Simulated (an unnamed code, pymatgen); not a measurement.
## From a powder pattern to the unit cell

The list is the powder pattern of one crystalline phase, taken with neutrons of λ = 1.1545 Å. Its formula is Cs3Tl.

Simulated with pymatgen: kinematic powder neutron diffraction, constant wavelength, bound coherent scattering lengths of natural elements, Lorentz factor 1/(sin² θ cos θ), nuclear scattering alone; isotropic B of 1.02 Å² (Tl) and 1.05 Å² (Cs). Listed are lines of intensity 0.1 or more between 2° and 60°, the first 20.

```
2θ (°)   d (Å)      I
 9.945  6.6595    4.1
14.083  4.7090    4.1
17.269  3.8449  100.0
19.967  3.3298   55.8
22.352  2.9782    3.2
24.517  2.7187    2.6
28.384  2.3545   54.1
30.145  2.2198    2.2
31.818  2.1059    1.5
33.415  2.0079   76.9
34.948  1.9224   23.3
36.424  1.8470    1.2
37.850  1.7798    2.1
40.574  1.6649   12.7
41.880  1.6152    1.7
43.154  1.5697    1.2
44.399  1.5278   41.9
45.616  1.4891   39.5
46.809  1.4532    1.4
47.979  1.4198    0.7
```

Q: What are the crystal system, the lattice parameters and the possible space groups?

Take 1/d² = (2 sin θ/λ)² for each line. The values are whole multiples N of one number, 0.022548 Å⁻², so the metric is cubic with N = h² + k² + l².

```
2θ (°)  1/d² (Å⁻²)   N       hkl  a = d√N (Å)
 9.945     0.02255   1       100       6.6597
14.083     0.04510   2       110       6.6593
17.269     0.06764   3       111       6.6597
19.967     0.09020   4       200       6.6594
22.352     0.11274   5       210       6.6595
24.517     0.13529   6       211       6.6595
28.384     0.18039   8       220       6.6594
30.145     0.20293   9  221, 300       6.6595
31.818     0.22549  10       310       6.6595
33.415     0.24803  11       311       6.6595
34.948     0.27059  12       222       6.6594
36.424     0.29313  13       320       6.6595
37.850     0.31568  14       321       6.6595
40.574     0.36078  16       400       6.6595
41.880     0.38332  17  410, 322       6.6596
43.154     0.40586  18  411, 330       6.6596
44.399     0.42842  19       331       6.6595
45.616     0.45096  20       420       6.6596
46.809     0.47352  21       421       6.6595
47.979     0.49607  22       332       6.6595
```

Cell: a = 6.6595 Å; volume 295.3 Å³.

In the true structure no condition holds for general hkl: the lattice is primitive. The space group sets no further condition on zones or rows. Absences alone leave P23, Pm-3, P432, P-43m and Pm-3m; intensities must choose among them.

In the model, 1 formula unit of Cs3Tl fills the cell, 73.8 Å³ a site, density 3.39 g/cm³.

The pattern was computed from this structure, Cs₃Tl, Pm-3m (no. 221):

```csv
site,atom,x,y,z
1a,Tl,0,0,0
3c,Cs,1/2,1/2,0
```

A made-up structure: cell and coordinates come from a PBE relaxation of a made-up starting structure.

Wall times of the underlying runs (Cs3Tl), all on 4 threads of Arm Neoverse V1, shared host:

| program | run | level | atoms | k-mesh | cutoff | wall time |
| --- | --- | --- | --- | --- | --- | --- |
| pymatgen | neutron powder pattern | – | – | – | – | 1.4 s |
| unnamed code | cell relaxation | PBE | 4 | 4×4×4 | 420 eV | 7.5 s |

[Logs are printed without paths, hosts, clocks, repeated set-up lines and the standing remarks that a program may print on its own settings, such as how far it seeks lower states.]

[A formula made up here can match a known compound.]
